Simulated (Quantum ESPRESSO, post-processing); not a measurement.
# 2H-WSSe, 2 layers, AA' stacking, stepped through the field along the normal, part 4 of 4

Aim: how the results for 2H-WSSe, 2 layers, AA' stacking change with the field along the normal.

Quantum ESPRESSO 7.5; plane-wave DFT, PBE, GBRV ultrasoft pseudopotentials.

So far. Step 2 (Relaxing cell and ions of the reference):  The last row is no step: it is a fresh SCF in the final cell with a new plane-wave basis, +2 meV from the row before. Step 5 (Band structure, 0 V/Å): Along this path the valence top lies at Γ and the conduction bottom between K and Γ.

### Step 7. Ground state, 0.4 V/Å

m9.scf.in

```
&control
  prefix = 'm9.scf'
  outdir = './out'
  pseudo_dir = './pseudo'
  calculation = 'scf'
  tprnfor = .true.
  tefield = .true.
  dipfield = .true.
/
&system
  ibrav = 0
  nat = 6
  ntyp = 3
  ecutwfc = 40
  ecutrho = 200
  occupations = 'smearing'
  smearing = 'fd'
  degauss = 0.002
  edir = 3
  emaxpos = 0.97
  eopreg = 0.04
  eamp = 0.00777876
  nbnd = 32
/
&electrons
  conv_thr = 1e-09
  mixing_beta = 0.4
  electron_maxstep = 120
  mixing_mode = 'plain'
  startingpot = 'file'
/
ATOMIC_SPECIES
  Se  78.9710  se_pbe_v1.uspp.F.UPF
  W   183.8400  w_pbe_v1.2.uspp.F.UPF
  S   32.0600  s_pbe_v1.4.uspp.F.UPF
CELL_PARAMETERS angstrom
  3.22046184700000 0.00000000000000 0.00000000000000
  -1.61023092400000 2.78900177200000 0.00000000000000
  0.00000000000000 0.00000000000000 27.40962561700000
ATOMIC_POSITIONS crystal
  Se  0.333333333300 0.666666666700 0.325977280300
  W   0.000000000000 0.000000000000 0.388718857000
  S   0.333333333300 0.666666666700 0.445000037500
  Se  0.000000000000 0.000000000000 0.555476934100
  W   0.333333333300 0.666666666700 0.618199931800
  S   0.000000000000 0.000000000000 0.674530280000
K_POINTS automatic
  12 12 1 0 0 0
```

Run with:

```sh
$ cp -r out/m0.scf.save out/m9.scf.save
$ OMP_NUM_THREADS=1 mpirun -n 4 pw.x -nk 4 -in m9.scf.in > m9.scf.out
```

The program printed:

```text
[banner, memory and clock lines left out]
Program PWSCF v.7.5 starts
[...]
number of electrons       =        52.00
     number of Kohn-Sham states=           32
     kinetic-energy cutoff     =      40.0000  Ry
     charge density cutoff     =     200.0000  Ry
[...]
number of k points=    74  Fermi-Dirac smearing, width (Ry)=  0.0020
[...]
Dense  grid:    79499 G-vectors     FFT dimensions: (  27,  27, 240)
[...]
The initial density is read from file :
[...]
negative rho (up, down):  1.316E-01 0.000E+00
[...]
Starting wfcs are   42 randomized atomic wfcs
[...]
negative rho (up, down):  1.311E-01 0.000E+00
[...]
estimated scf accuracy    <      18.53390800 Ry
[...]
negative rho (up, down):  1.295E-01 0.000E+00
[...]
estimated scf accuracy    <    4662.78985641 Ry
[...]
negative rho (up, down):  1.304E-01 0.000E+00
[...]
estimated scf accuracy    <     479.71108392 Ry
[...]
negative rho (up, down):  1.307E-01 0.000E+00
[...]
estimated scf accuracy    <       1.36652826 Ry
[...]
negative rho (up, down):  1.305E-01 0.000E+00
[...]
estimated scf accuracy    <       0.15541904 Ry
[...]
negative rho (up, down):  1.306E-01 0.000E+00
[...]
estimated scf accuracy    <       0.10483683 Ry
[...]
negative rho (up, down):  1.305E-01 0.000E+00
[...]
estimated scf accuracy    <       0.10218551 Ry
[...]
negative rho (up, down):  1.305E-01 0.000E+00
[...]
estimated scf accuracy    <       0.09055130 Ry
[...]
negative rho (up, down):  1.305E-01 0.000E+00
[...]
estimated scf accuracy    <       0.07294714 Ry
[...]
negative rho (up, down):  1.306E-01 0.000E+00
[...]
estimated scf accuracy    <       0.06098675 Ry
[...]
negative rho (up, down):  1.319E-01 0.000E+00
[...]
estimated scf accuracy    <       0.02909011 Ry
[...]
negative rho (up, down):  1.354E-01 0.000E+00
[...]
estimated scf accuracy    <       0.02230093 Ry
[...]
negative rho (up, down):  1.350E-01 0.000E+00
[...]
estimated scf accuracy    <       0.01947057 Ry
[...]
negative rho (up, down):  1.322E-01 0.000E+00
[...]
estimated scf accuracy    <       0.00155852 Ry
[...]
negative rho (up, down):  1.317E-01 0.000E+00
[...]
estimated scf accuracy    <       0.00021756 Ry
[...]
negative rho (up, down):  1.316E-01 0.000E+00
[...]
estimated scf accuracy    <       0.00004922 Ry
[...]
negative rho (up, down):  1.317E-01 0.000E+00
[...]
estimated scf accuracy    <       0.00000875 Ry
[...]
negative rho (up, down):  1.316E-01 0.000E+00
[...]
estimated scf accuracy    <       0.00000196 Ry
[...]
negative rho (up, down):  1.316E-01 0.000E+00
[...]
estimated scf accuracy    <       0.00000019 Ry
[...]
negative rho (up, down):  1.316E-01 0.000E+00
[...]
estimated scf accuracy    <       0.00000001 Ry
[...]
negative rho (up, down):  1.316E-01 0.000E+00
[...]
estimated scf accuracy    <          3.3E-09 Ry
[...]
negative rho (up, down):  1.316E-01 0.000E+00
[...]
estimated scf accuracy    <          2.9E-09 Ry
[...]
negative rho (up, down):  1.316E-01 0.000E+00
[...]
Computed dipole along edir(3) :
        Dipole                0.2756 Ry au,          0.7004 Debye
        Dipole field          0.0021 Ry au,
        E field amplitude [Ha a.u.]:  7.7788E-03
        Potential amp.        0.5663 Ry
        Total length         49.7248 bohr
[...]
the Fermi energy is     3.0904 ev
!    total energy              =    -453.97084322 Ry
     estimated scf accuracy    <          1.7E-10 Ry
     smearing contrib. (-TS)   =      -0.00000000 Ry
     internal energy E=F+TS    =    -453.97084321 Ry
[...]
one-electron contribution =   -3155.61135661 Ry
     hartree contribution      =    1582.57835596 Ry
     xc contribution           =    -158.97055334 Ry
     ewald contribution        =    1278.03642347 Ry
     electric field correction =      -0.00371270 Ry
     convergence has been achieved in  23 iterations
     negative rho (up, down):  1.316E-01 0.000E+00
[...]
Total force =     0.008001     Total SCF correction =     0.000049
[...]
```

Elapsed: 3.6 min, on 4 MPI ranks of Arm Neoverse V2, shared host; peak memory 0.98 GiB.

This step gave:

* free energy: -6176.5880 eV
* Fermi energy: 3.090 eV
* dipole along the normal: 0.1458 e·Å
* valence top, on the run's zero: 2.749 eV
* conduction bottom, on the run's zero: 3.471 eV
* gap by band count: 0.7218 eV

### Step 8. Ground state, -0.4 V/Å

m10.scf.in is the input of step 7 with these lines changed:

```diff
@@ -1,3 +1,3 @@
 &control
-  prefix = 'm9.scf'
+  prefix = 'm10.scf'
   outdir = './out'
@@ -21,3 +21,3 @@
   eopreg = 0.04
-  eamp = 0.00777876
+  eamp = -0.00777876
   nbnd = 32
```

Run with:

```sh
$ cp -r out/m0.scf.save out/m10.scf.save
$ OMP_NUM_THREADS=1 mpirun -n 4 pw.x -nk 4 -in m10.scf.in > m10.scf.out
```

The program printed:

```text
[banner, memory and clock lines left out]
Program PWSCF v.7.5 starts
[...]
number of electrons       =        52.00
     number of Kohn-Sham states=           32
     kinetic-energy cutoff     =      40.0000  Ry
     charge density cutoff     =     200.0000  Ry
[...]
number of k points=    74  Fermi-Dirac smearing, width (Ry)=  0.0020
[...]
Dense  grid:    79499 G-vectors     FFT dimensions: (  27,  27, 240)
[...]
The initial density is read from file :
[...]
negative rho (up, down):  1.316E-01 0.000E+00
[...]
Starting wfcs are   42 randomized atomic wfcs
[...]
negative rho (up, down):  1.317E-01 0.000E+00
[...]
estimated scf accuracy    <       0.40182652 Ry
[...]
negative rho (up, down):  1.312E-01 0.000E+00
[...]
estimated scf accuracy    <     392.22980115 Ry
[...]
negative rho (up, down):  1.312E-01 0.000E+00
[...]
estimated scf accuracy    <       1.37948219 Ry
[...]
negative rho (up, down):  1.311E-01 0.000E+00
[...]
estimated scf accuracy    <       0.06932792 Ry
[...]
negative rho (up, down):  1.311E-01 0.000E+00
[...]
estimated scf accuracy    <       0.07150100 Ry
[...]
negative rho (up, down):  1.311E-01 0.000E+00
[...]
estimated scf accuracy    <       0.06250609 Ry
[...]
negative rho (up, down):  1.311E-01 0.000E+00
[...]
estimated scf accuracy    <       0.05362804 Ry
[...]
negative rho (up, down):  1.311E-01 0.000E+00
[...]
estimated scf accuracy    <       0.04509781 Ry
[...]
negative rho (up, down):  1.311E-01 0.000E+00
[...]
estimated scf accuracy    <       0.03544245 Ry
[...]
negative rho (up, down):  1.311E-01 0.000E+00
[...]
estimated scf accuracy    <       0.02747171 Ry
[...]
negative rho (up, down):  1.318E-01 0.000E+00
[...]
estimated scf accuracy    <       0.01681697 Ry
[...]
negative rho (up, down):  1.318E-01 0.000E+00
[...]
estimated scf accuracy    <       0.00010139 Ry
[...]
negative rho (up, down):  1.317E-01 0.000E+00
[...]
estimated scf accuracy    <       0.00007564 Ry
[...]
negative rho (up, down):  1.316E-01 0.000E+00
[...]
estimated scf accuracy    <       0.00005083 Ry
[...]
negative rho (up, down):  1.316E-01 0.000E+00
[...]
estimated scf accuracy    <       0.00004477 Ry
[...]
negative rho (up, down):  1.316E-01 0.000E+00
[...]
estimated scf accuracy    <       0.00000801 Ry
[...]
negative rho (up, down):  1.316E-01 0.000E+00
[...]
estimated scf accuracy    <       0.00000023 Ry
[...]
negative rho (up, down):  1.316E-01 0.000E+00
[...]
estimated scf accuracy    <       0.00000011 Ry
[...]
negative rho (up, down):  1.316E-01 0.000E+00
[...]
estimated scf accuracy    <       0.00000004 Ry
[...]
negative rho (up, down):  1.316E-01 0.000E+00
[...]
estimated scf accuracy    <          3.5E-09 Ry
[...]
negative rho (up, down):  1.316E-01 0.000E+00
[...]
estimated scf accuracy    <          8.1E-09 Ry
[...]
negative rho (up, down):  1.316E-01 0.000E+00
[...]
Computed dipole along edir(3) :
        Dipole               -0.5336 Ry au,         -1.3562 Debye
        Dipole field         -0.0040 Ry au,
        E field amplitude [Ha a.u.]: -7.7788E-03
        Potential amp.       -0.3722 Ry
        Total length         49.7248 bohr
[...]
the Fermi energy is     3.0166 ev
!    total energy              =    -453.97487163 Ry
     estimated scf accuracy    <          1.0E-10 Ry
     smearing contrib. (-TS)   =      -0.00000000 Ry
     internal energy E=F+TS    =    -453.97487163 Ry
[...]
one-electron contribution =   -3155.83459031 Ry
     hartree contribution      =    1582.80241862 Ry
     xc contribution           =    -158.97297571 Ry
     ewald contribution        =    1278.03642347 Ry
     electric field correction =      -0.00614770 Ry
     convergence has been achieved in  22 iterations
     negative rho (up, down):  1.316E-01 0.000E+00
[...]
Total force =     0.008008     Total SCF correction =     0.000068
[...]
```

Wall time 3.4 min (4 MPI ranks); peak memory 1.1 GiB.

Numbers from this step:

| Quantity | Value |
| --- | --- |
| free energy | -6176.6428 eV |
| Fermi energy | 3.017 eV |
| dipole along the normal | -0.2824 e·Å |
| valence top, on the run's zero | 2.429 eV |
| conduction bottom, on the run's zero | 3.677 eV |
| gap by band count | 1.248 eV |

### Step 9. The series side by side

The series in one table, energies over the lowest:

```csv
the field along the normal,dipole (e Å),gap along the path (eV),"upper vacuum line at the top atoms, over the zero (eV)","lower vacuum line at the bottom atoms, over the zero (eV)",energy (eV)
-0.4 V/Å,-0.2824,1.248,5.996,4.129,0.0000
-0.3 V/Å,-0.2289,1.207,5.926,4.18,0.0256
-0.2 V/Å,-0.1756,1.156,5.852,4.226,0.0458
-0.1 V/Å,-0.1222,1.096,5.775,4.269,0.0607
-0.05 V/Å,-0.09542,1.065,5.734,4.29,0.0661
0 V/Å,-0.06856,1.031,5.692,4.31,0.0702
0.05 V/Å,-0.04183,0.996,5.651,4.33,0.0730
0.1 V/Å,-0.01516,0.9588,5.609,4.348,0.0744
0.2 V/Å,0.03843,0.883,5.523,4.386,0.0732
0.3 V/Å,0.09202,0.8033,5.435,4.423,0.0667
0.4 V/Å,0.1458,0.722,5.346,4.461,0.0548
```

### Step 10. Worked from the printed numbers

4πα/A = 180.95 × 0.5352 e Å²/V / 8.982 Å² = 10.78 Å.

In linear response the energy changes by −(p₀ + p)E/2: at 0.2 V/Å, −(-0.0686 + 0.0384) × 0.2/2 = 0.0030 eV; the runs give 0.0030 eV.

### Step 11. Summary of results

```
4πα/A from the weak fields                                                       : 10.78 Å
gap along the path, at -0.4 V/Å and at 0.4 V/Å                                   : 1.25, 0.72 eV
upper vacuum line at the top atoms, over the zero, at -0.4 V/Å and at 0.4 V/Å    : 6.00, 5.35 eV
lower vacuum line at the bottom atoms, over the zero, at -0.4 V/Å and at 0.4 V/Å : 4.13, 4.46 eV
```

**Reading.** The series holds 11 members; 4πα/A from the weak fields: 10.78 Å (PBE, GBRV ultrasoft). The strongest fields leave the weak-field line by 0.2 % of the induced dipole. From -0.4 V/Å to 0.4 V/Å the gap along the path falls from 1.25 to 0.72 eV. From -0.4 V/Å to 0.4 V/Å the upper vacuum line at the top atoms, over the zero falls from 6.00 to 5.35 eV. From -0.4 V/Å to 0.4 V/Å the lower vacuum line at the bottom atoms, over the zero rises from 4.13 to 4.46 eV. Ions are held; semilocal gaps are too small; in strong fields empty levels can belong to the vacuum; one stacking.

[Logs are printed without paths, hosts, clocks, repeated set-up lines and the standing remarks that a program may print on its own settings, such as how far it seeks lower states.]

[Hosts, paths, dates, database ids (printed as entryN), source tags and the programs' standing remarks are cut or masked in the printed files.]

[Maps of the electrostatic potential energy from the unnamed code leave out the sawtooth potential of an applied field or a dipole correction, so their vacuum need not be flat; planar profiles and work functions include it.]
